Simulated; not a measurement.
# Band gap of WSeTe/WSeTe (multilayer of trigonal-prismatic sheets) from density functionals to GW

Aim: the gap of WSeTe/WSeTe (multilayer of trigonal-prismatic sheets) at several levels of theory on one structure, with the time that each takes.

Program: an electronic-structure code. Level of theory: density functionals, hybrids and G0W0, plane waves, PAW. Results are calculated unless marked as measured.

## 1. The structure

The cell holds 6 atoms: 2 W, 2 Se and 2 Te. Cell: a = 3.338 Å, b = 3.338 Å, c = 43.100 Å, α = 90.0°, β = 90.0°, γ = 120.0°. Regions: layer 1 (WSeTe), 3 atoms (1 W, 1 Se and 1 Te); layer 2 (WSeTe), 3 atoms (1 W, 1 Se and 1 Te). Vacuum lies along c.

The structure was relaxed with PBEsol-D3(BJ). At the settings of the band run the largest force is still 0.12 eV/Å. The runs that relaxed it are not among those shown. Spin-orbit coupling is left out unless a step names it. The Coulomb interaction is cut off across the vacuum.

The logs state that the PAW files were generated under PBE.

## 2. PBEsol on the 6×6×1 mesh

Levels along a band path and on the mesh show where this functional puts the band edges.

This step: DFT, PBEsol, plane waves, PAW; PAW set soft_1.

Contents of input.yaml:

```yaml
crystal:
  lattice:
    - [3.3381685481, 0.0, 0.0]
    - [-1.6690842741, 2.8909387648, 0.0]
    - [0.0, 0.0, 43.1]
  atoms:
    - { symbol: W, position: [0.3333333333, 0.6666666667, 0.4280270667] }
    - { symbol: Se, position: [0.6666666667, 0.3333333333, 0.4658716823] }
    - { symbol: Te, position: [0.6666666667, 0.3333333333, 0.3844473723] }
    - { symbol: W, position: [0.6666666667, 0.3333333333, 0.5777427497] }
    - { symbol: Se, position: [0.3333333333, 0.6666666667, 0.6155526277] }
    - { symbol: Te, position: [0.3333333333, 0.6666666667, 0.5340792622] }
  periodic: [true, true, false]
kpoints:
  mp_grid: { grid: [6, 6, 1] }
  band_path:
    path:
      - [0, 0, 0]
      - [0.5, 0, 0]
      - [0.3333333333333, 0.3333333333333, 0]
      - [0, 0, 0]
    npoints: 10
hamiltonian:
  xc: pbesol
  pseudopotentials: { kind: paw, paw: { folder: soft_1 }, xc_functional: pbe }
scf:
  occupations: { method: fermi_dirac, width: 0.02 }
  n_extra_bands: 6
output:
  eigenvalues: true
  forces: true
  stress: true
  write_density: true
  write_potential: true
  elf: true
  volumetric_format: npy
```

Run with:

```sh
dft run input.yaml --threads 4 --pin off --max-ram 17510MiB --backend cpu --events-out ev --progress --plain --runs-dir out
```

Numbers of over 12 decimals in the logs are rounded to 6 here.

The program printed:

```text
scf.n_extra_bands = 6 over 46 filled bands (N_el = 92.0): the run solves 52 bands
Engine: dft, aarch64-unknown-linux-gnu
Pseudopotentials: kind: paw
Pseudopotential: W, paw, valence charge 14, recommended cutoff 420 eV (normal), soft_1/W.paw
Pseudopotential: Se, paw, valence charge 16, recommended cutoff 420 eV (normal), soft_1/Se.paw
Pseudopotential: Te, paw, valence charge 16, recommended cutoff 420 eV (normal), soft_1/Te.paw
Functional definition: PBEsol
  exchange = pbesol_x
  correlation = pbesol_c
Crystal: 6 atoms, lattice volume = 415.934 Å³
Basis set: ecut = 420 eV, 8245 PW (Γ), exchange–correlation on 48×48×600 points (8 copies of the dense FFT grid, shifted against one another)
Bands: 52, of which v1, the nominal top of the filled ones, is band 46 counted from 1 (45 counted from 0)
Symmetry: 6 space group operations
Space group: P3m1 (ITA 156), of the structure as read, at distance tolerance 7.5e-5 Å
k-points: 7 of 36 (time reversal used)
Non-local potential: W, projectors of the file, l = 0: 3, l = 1: 2, l = 2: 2, l = 3: 1
Non-local potential: Se, projectors of the file, l = 0: 2, l = 1: 2, l = 2: 3, l = 3: 1
Non-local potential: Te, projectors of the file, l = 0: 2, l = 1: 2, l = 2: 2, l = 3: 1
PAW form: soft (Blöchl's): semilocal exchange-correlation on the pseudo side does not see the compensation charge
PAW frozen core: W, regenerated for the run's functional, and the local potential with it (the file was generated under x = pbe(κ = 0.804, μ = 0.219515), c = pbe(β = 0.066725))
PAW frozen core: Se, regenerated for the run's functional, and the local potential with it (the file was generated under x = pbe(κ = 0.804, μ = 0.219515), c = pbe(β = 0.066725))
PAW frozen core: Te, regenerated for the run's functional, and the local potential with it (the file was generated under x = pbe(κ = 0.804, μ = 0.219515), c = pbe(β = 0.066725))
PAW one-centre angular grid: W, 590 points (default); XC on 64 Gauss nodes
PAW one-centre angular grid: Se, 590 points (default); XC on 64 Gauss nodes
PAW one-centre angular grid: Te, 590 points (default); XC on 64 Gauss nodes
Initial density: superposition of atomic densities (neutral atoms: chi_scale 0, normalization atom)
Initial wavefunctions: pseudopotential atomic-orbital guess
Functional: x = pbesol(κ = 0.804, μ = 0.123457), c = pbesol(β = 0.046)
SCF iter   1: F=—  HF=-45169.463557 eV  |F-HF|=—  |Δ(HF+E_count)|=         —  Δρ=1.81e-2  dr2=5.39e0  ethr=3.10e-3  ⟨swp⟩=13.3  Hψ=2155  notcnv=0
preconditioner: auto → Resta (q_TF=auto, 2.122 Å⁻¹)  ε∞=3.1  [insulator: Δε(μ)=1.045 eV  Ē_g=7.613 eV  σ=0.020 eV  W_gap=1.00  n_scr=28 (ndim 8)  ℏωp=10.9 eV  f_vac=0.679  D(μ)=0.00/eV (n_scr^D=0)  ε∞_Penn≈3.1  vacuum switching on, ρ_ref=4.2e-3 e/Å³]
SCF iter   2: F=—  HF=-45169.143607 eV  |F-HF|=—  |Δ(HF+E_count)|=   3.20e-1  Δρ=1.46e-2  dr2=2.11e1  ethr=3.10e-3  ⟨swp⟩=4.7  Hψ=714  notcnv=0  defer=8  recentre
preconditioner: auto → LDOS  [insulator: Δε(μ)=0.078 eV  Ē_g=7.546 eV  σ=0.020 eV  W_gap=0.52  n_scr=28 (ndim 8)  ℏωp=10.9 eV  f_vac=0.679  D(μ)=6.61/eV (n_scr^D=22)  ε∞_Penn≈3.1  β→1.0]
SCF iter   3: F=—  HF=-45168.850414 eV  |F-HF|=—  |Δ(HF+E_count)|=   2.93e-1  Δρ=1.13e-2  dr2=1.73e0  ethr=3.10e-3  ⟨swp⟩=4.0  Hψ=635  notcnv=0  defer=8
SCF iter   4: F=—  HF=-45169.444991 eV  |F-HF|=—  |Δ(HF+E_count)|=   5.95e-1  Δρ=1.15e-2  dr2=1.08e1  ethr=1.88e-3  ⟨swp⟩=4.3  Hψ=726  notcnv=0  defer=7  recentre
SCF iter   5: F=—  HF=-45168.546542 eV  |F-HF|=—  |Δ(HF+E_count)|=   8.98e-1  Δρ=1.99e-3  dr2=5.60e-2  ethr=1.88e-3  ⟨swp⟩=4.3  Hψ=902  notcnv=0  defer=9
SCF iter   6: F=—  HF=-45168.548361 eV  |F-HF|=—  |Δ(HF+E_count)|=   1.82e-3  Δρ=1.09e-3  dr2=2.40e-2  ethr=6.08e-5  ⟨swp⟩=3.9  Hψ=682  notcnv=0  defer=9
SCF iter   7: F=—  HF=-45168.548598 eV  |F-HF|=—  |Δ(HF+E_count)|=   2.38e-4  Δρ=6.61e-4  dr2=2.07e-2  ethr=2.61e-5  ⟨swp⟩=3.3  Hψ=607  notcnv=0  defer=9
SCF iter   8: F=—  HF=-45168.547248 eV  |F-HF|=—  |Δ(HF+E_count)|=   1.35e-3  Δρ=3.07e-4  dr2=2.02e-3  ethr=2.25e-5  ⟨swp⟩=3.1  Hψ=542  notcnv=0  defer=9
SCF iter   9: F=—  HF=-45168.547122 eV  |F-HF|=—  |Δ(HF+E_count)|=   1.25e-4  Δρ=1.79e-4  dr2=1.04e-3  ethr=2.19e-6  ⟨swp⟩=3.0  Hψ=557  notcnv=0  defer=9
SCF iter  10: F=—  HF=-45168.547043 eV  |F-HF|=—  |Δ(HF+E_count)|=   7.94e-5  Δρ=6.19e-5  dr2=2.87e-5  ethr=1.13e-6  ⟨swp⟩=2.9  Hψ=514  notcnv=0  defer=9
SCF iter  11: F=—  HF=-45168.546840 eV  |F-HF|=—  |Δ(HF+E_count)|=   2.03e-4  Δρ=3.53e-5  dr2=8.75e-6  ethr=3.12e-8  ⟨swp⟩=4.0  Hψ=690  notcnv=0  defer=9
SCF iter  12: F=—  HF=-45168.546839 eV  |F-HF|=—  |Δ(HF+E_count)|=   7.26e-7  Δρ=1.17e-5  dr2=9.95e-7  ethr=9.51e-9  ⟨swp⟩=2.7  Hψ=519  notcnv=0  defer=9
SCF iter  13: F=—  HF=-45168.546840 eV  |F-HF|=—  |Δ(HF+E_count)|=   3.42e-7  Δρ=7.77e-6  dr2=3.22e-6  ethr=1.08e-9  ⟨swp⟩=3.7  Hψ=740  notcnv=0  defer=9  recentre
SCF iter  14: F=—  HF=-45168.546839 eV  |F-HF|=—  |Δ(HF+E_count)|=   2.52e-7  Δρ=6.70e-6  dr2=7.88e-7  ethr=1.08e-9  ⟨swp⟩=3.0  Hψ=532  notcnv=0  defer=9
SCF iter  15: F=-45168.546839 eV  HF=-45168.546839 eV  |F-HF|=2.67e-8  |Δ(HF+E_count)|=   1.60e-8  Δρ=2.35e-6  dr2=5.59e-8  ethr=1.09e-10  ⟨swp⟩=27.6  Hψ=4225  notcnv=0
SCF 1 converged in 15 iterations: F = -45168.546839 eV  dr2 = 5.59e-8
[...]
NSCF: frozen V_eff on 31 k-points
WARN: The output density's exchange-correlation potential varies sharply where the density is thin. Do not read a vacuum level from v_tot or v_xc, or from such a field of the output density. On a cell that repeats whose density bears no net charge and no dipole along the vacuum's axis use v_es (v_loc + v_h of the components); under efield.dipole_correction with no amplitude use v_es + v_field, which holds any externa [...]
SCF converged after 15 iterations
Free energy (F): -45168.546839 eV
Harris-Foulkes:  -45168.546839 eV  (|F-HF|=2.67e-8)
Internal energy: -45168.546839 eV  (E = F + TS)
E sigma→0 (E₀):  -45168.546839 eV
Fermi energy:    -4.241965 eV
--- Per-component energies (eV) ---
  E_band       = -3066.865772
  E_kinetic    = 1419.244335
  E_local      = -537667.363384  (includes V_loc(G=0)·N_el)
  E_nonlocal   = -611.536950
  E_hartree    = 268073.571662
  E_xc         = -947.250130
  E_vxc        = -851.173573  (∫ρ·V_xc dr)
  E_paw        = -30264.453608  (= ΣΔE_a)
  E_vpaw       = -1503.105675  (= ΣTr[D̂ρ^β])
  E_aug_tail   = -0.000274  (compensation charges beyond the density's cutoff)
  E_ewald      = 254826.031268
  E_core_change = 3.210242  (= ΣΔE_core)
  E_smearing   = -0.000000  (= −TS)
  E_closure    = -0.000000  (closes the sum)
  Σ components = -45168.546839   (vs F -45168.546839, Δ=0.00e0)
--- Forces (eV/Å), atoms counted from 1 ---
  atom   1  W      0.00000000     0.00000000    -0.08874885
  atom   2  Se    -0.00000000     0.00000000    -0.03354498
  atom   3  Te    -0.00000000     0.00000000    -0.12060320
  atom   4  W      0.00000000     0.00000000     0.10135500
  atom   5  Se     0.00000000     0.00000000     0.08900874
  atom   6  Te     0.00000000    -0.00000000     0.05255414
  max |Σ_I F_I| component: 2.09e-5 eV/Å
--- 2D stress c σ (N/m, compression-positive) ---
        4.359870      -0.000000       0.000000
       -0.000000       4.359870       0.000000
        0.000000       0.000000       0.000000
  P = ½ c Tr σ = 4.3599 N/m
--- Band table (eV; the first three rows and the last of 7) ---
  k-point 0: bands = [... 42 lower, -5.3869, -5.3869, -5.2930, -4.6617, -2.2156 (-2.2156°), -2.2156 (-2.2156°), -1.5846 (-1.5846°), -1.5846 (-1.5846°), ... 2 higher]
  k-point 1: bands = [... 42 lower, -6.0360, -5.7326, -5.3888, -5.1546, -2.9163, -2.5114, -2.3632, -2.2453, ... 2 higher]
  k-point 2: bands = [... 42 lower, -6.2610, -5.8972, -5.8409, -5.3393, -3.4136, -2.8903, -2.7938, -2.3208, ... 2 higher]
  k-point 6: bands = [... 42 lower, -7.3034, -6.7834, -5.2753, -4.7408, -3.5797, -3.0909, -3.0398, -2.1600, ... 2 higher]
  ° read free of the cell's end (the report's vacuum.weakly_bound_levels)
```

The job ended after 18 s (4 threads of Arm Neoverse V1, shared host; peak memory 1.1 GiB; 68 s of CPU time).

Reading the cycles: dr2 is the Hartree energy of the density residual (eV), the measure of convergence; HF is the Harris–Foulkes estimate of the energy, which meets the free energy F at convergence.

Numbers from this step:

| Item | Value |
| --- | --- |
| filled bands | 46 |
| gap | 0.8185 eV |
| valence top at | Γ |
| conduction bottom at | k = (0.200, 0.200, 0.000) |
| least direct gap | 1.161 eV |
| cell height | 43.1 Å |
| thickness between outer atoms | 9.961 Å |
| ionisation potential (top face) | 5.264 eV |
| electron affinity (top face) | 4.446 eV |

Over mesh and path the gap is 0.819 eV, from k = Γ to k = (0.200, 0.200, 0.000). The least direct gap found is 1.161 eV, at k = (0.333, 0.333, 0.000). On the 6×6×1 mesh alone the same run gives 0.875 eV, so that mesh misses an edge of PBEsol: 0.875 − 0.819 = +0.056 eV. The program's warnings for this run: xc potential rough in thin density.

## 3. PBEsol+SOC on the 6×6×1 mesh

This run has two-component orbitals with spin-orbit coupling.

This step: DFT, PBEsol with spin-orbit coupling, plane waves, PAW; PAW set soft_1.

input.yaml, the sections that differ from step 2:

```yaml
kpoints:
  mp_grid: { grid: [6, 6, 1] }
  band_path:
    path:
      - [0.0, 0.0, 0.0]
      - [0.5, 0.0, 0.0]
      - [0.3333333333, 0.3333333333, 0.0]
      - [0.2, 0.2, 0.0]
    npoints: 1
hamiltonian:
  xc: pbesol
  pseudopotentials: { kind: paw_fr, paw: { folder: soft_1 }, xc_functional: pbe }
scf:
  occupations: { method: fermi_dirac, width: 0.02 }
  n_extra_bands: 12
magnetization:
  noncollinear: true
  spin_orbit: true
# crystal, output: as in step 2
```

The program printed:

```text
[...]
non-collinear run that drives no moment, with spin-orbit: no starting moment large enough to seed its density (crystal.atoms[].spin), no starting occupations that ask for one, no magnetisation constraint and no magnetic field, so the semilocal B_xc is pinned to zero
Crystal: 6 atoms, lattice volume = 415.934 Å³
Basis set: ecut = 420 eV, 8245 PW (Γ), exchange–correlation on 48×48×600 points (8 copies of the dense FFT grid, shifted against one another)
Bands: 104, of which v1, the nominal top of the filled ones, is band 92 counted from 1 (91 counted from 0)
Symmetry: 6 space group operations + 6 with time reversal
[...]
k-points: 7 of 36 (time reversal used)
Projection manifold: j_resolved (fully-relativistic pseudo-atomic orbitals)
[...]
atom   4  W     -0.00000000     0.00000000     0.11419977
  atom   5  Se     0.00000000     0.00000000     0.10258983
  atom   6  Te     0.00000000    -0.00000000     0.02270913
  max |Σ_I F_I| component: 3.24e-5 eV/Å
--- 2D stress c σ (N/m, compression-positive) ---
        4.357424      -0.000000       0.000000
       -0.000000       4.357424       0.000000
        0.000000       0.000000       0.000000
  P = ½ c Tr σ = 4.3574 N/m
--- Band table (eV; the first three rows and the last of 7) ---
  k-point 0: bands = [... 88 lower, -5.2111, -5.2111, -4.5642, -4.5642, -2.3235 (-2.3235°), -2.3235 (-2.3235°), -2.0882 (-2.0882°), -2.0882 (-2.0882°), ... 8 higher]
  k-point 1: bands = [... 88 lower, -5.3790, -5.3176, -5.1373, -5.0370, -2.9575, -2.8665, -2.5394, -2.4970, ... 8 higher]
  k-point 2: bands = [... 88 lower, -5.8394, -5.7934, -5.2990, -5.2534, -3.5004, -3.2930, -2.8832, -2.8793, ... 8 higher]
  k-point 6: bands = [... 88 lower, -5.4542, -5.0890, -4.8753, -4.5355, -3.6541, -3.5719, -3.1751, -3.0386, ... 8 higher]
  ° read free of the cell's end (the report's vacuum.weakly_bound_levels)
[key lines of the parts left out:]
SCF converged after 12 iterations
Magnetization: |M| = 0.0000 μB,  M = (+0.0000, +0.0000, +0.0000) μB
Free energy (F): -45222.422163 eV
Fermi energy:    -4.186619 eV
```

It took 67 s on 4 threads; peak memory 3.2 GiB; 4.4 min of CPU time.

This step gave:

* gap: 0.6232 eV
* valence top at: K
* conduction bottom at: k = (0.200, 0.200, 0.000)
* least direct gap: 0.8814 eV
* cell height: 43.1 Å
* thickness between outer atoms: 9.961 Å
* ionisation potential (top face): 5.135 eV
* electron affinity (top face): 4.512 eV

Over mesh and listed points the gap is 0.623 eV, from k = (0.333, 0.333, 0.000) to k = (0.200, 0.200, 0.000). The least direct gap found is 0.881 eV, at k = (0.333, 0.333, 0.000). PBEsol+SOC against PBEsol: 0.623 − 0.819 = −0.196 eV. Mesh, set of files and cutoff are the same, but the valence top lies at another k point, so this need not be the shift of one pair of states. The spin-orbit run sees mesh and listed points alone, so its gap is an upper bound: the coupling can move an edge off these points, the more so as this crystal has no centre of inversion, and the change over the zone, its sign included where it is small, is not known. The program's warnings for this run: xc potential rough in thin density.

(Continued in part 2 of 2.)

[Paths, hosts, dates, memory and timing lines, banners, echoed tables and standing remarks are left out of the program output.]

[Logs are printed without paths, hosts, clocks, repeated set-up lines and the standing remarks that a program may print on its own settings, such as how far it seeks lower states.]

[Runs of the session that timed out or met a known fault of the program may be left out.]

[Cells called generated may have been cut or substituted from an entry of the Crystallography Open Database or the Materials Project.]

[Hosts, paths, dates, database ids (printed as entryN), source tags and the programs' standing remarks are cut or masked in the printed files.]
